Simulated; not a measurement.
## 1T-BiSI bilayer, AA: dipole of the cell against applied field, fitted and tested on a withheld row

System: 1T-BiSI bilayer, AA, 2 I, 2 Bi and 2 S in the cell. Cell as run: a = 4.059, b = 4.059, c = 27.826 Å, angles 90.0, 90.0, 120.0°, 6 atoms. From the study “1T-BiSI bilayer (AA) in a perpendicular field”.

Method: plane-wave DFT, PBEsol-D3(BJ), built-in PAW; response to a field along the normal, atoms held. The program's warnings: xc potential rough in thin density. Semilocal functionals give gaps that are too small, and excitons are not included. The field series itself is without spin-orbit coupling.

Results; the value marked ? is withheld:

| applied field (V/Å) | dipole of the cell (e·Å) |
| --- | --- |
| -0.3 | -0.3234 |
| -0.1 | -0.1489 |
| 0 | ? |
| 0.1 | 0.0255 |
| 0.5 | 0.3749 |

Choose a law, fit it, and give the withheld dipole of the cell (applied field = 0 V/Å).

**Law.** In a weak field the induced dipole is proportional to the field, so the points should lie on a straight line whose intercept is the permanent dipole. In symbols, p = c0 + c1 F, with dipole of the cell in e·Å.

**Fit.** Least squares on 4 rows: the means are 0.05 for F and -0.017975 for the value; the sums about the means are Sxx = 0.35 and Sxy = 0.305505. So c1 = Sxy/Sxx = 0.872871 and c0 = -0.017975 − c1 × 0.05 = -0.061619.

| applied field (V/Å) | computed | fit | computed − fit |
| --- | --- | --- | --- |
| -0.3 | -0.3234 | -0.32348 | 0.00008 |
| -0.1 | -0.1489 | -0.14891 | 0.00001 |
| 0.1 | 0.0255 | 0.02567 | -0.00017 |
| 0.5 | 0.3749 | 0.37482 | 0.00008 |

The slope, 0.873 e Å²/V, is the response of the cell; times 14.40 eV Å it is a polarisability volume α of 12.6 Å³. Over the cell's area of 14.27 Å², 4πα/A = 11.1 Å, which in a slab model is d (1 − 1/ε).

**Prediction.** At applied field = 0 V/Å the law predicts -0.06162 e·Å. The computed value is -0.0618 e·Å, 0.00018 below the prediction. The row lies between fitted rows, so this is an interpolation. The miss is 1.8 times the rms residual of the fit, 0.00010.

Wall times in the study that this comes from, which may hold more runs than are used here (PBEsol-D3(BJ), BiSI, 6 atoms, k-mesh 12×12×1, cutoff 420 eV), all on 4 threads of Intel Xeon 6975P-C (Granite Rapids), shared host:

| run | runs | wall time |
| --- | --- | --- |
| SCF, bands and DOS | 2 | 17 s each |
| SCF and bands | 3 | 10 to 11 s each |

[Hosts, paths, dates, database ids (printed as entryN), source tags and the programs' standing remarks are cut or masked in the printed files.]

[Maps of the electrostatic potential energy from the program leave out the sawtooth potential of an applied field or a dipole correction, so their vacuum need not be flat; planar profiles and work functions include it.]
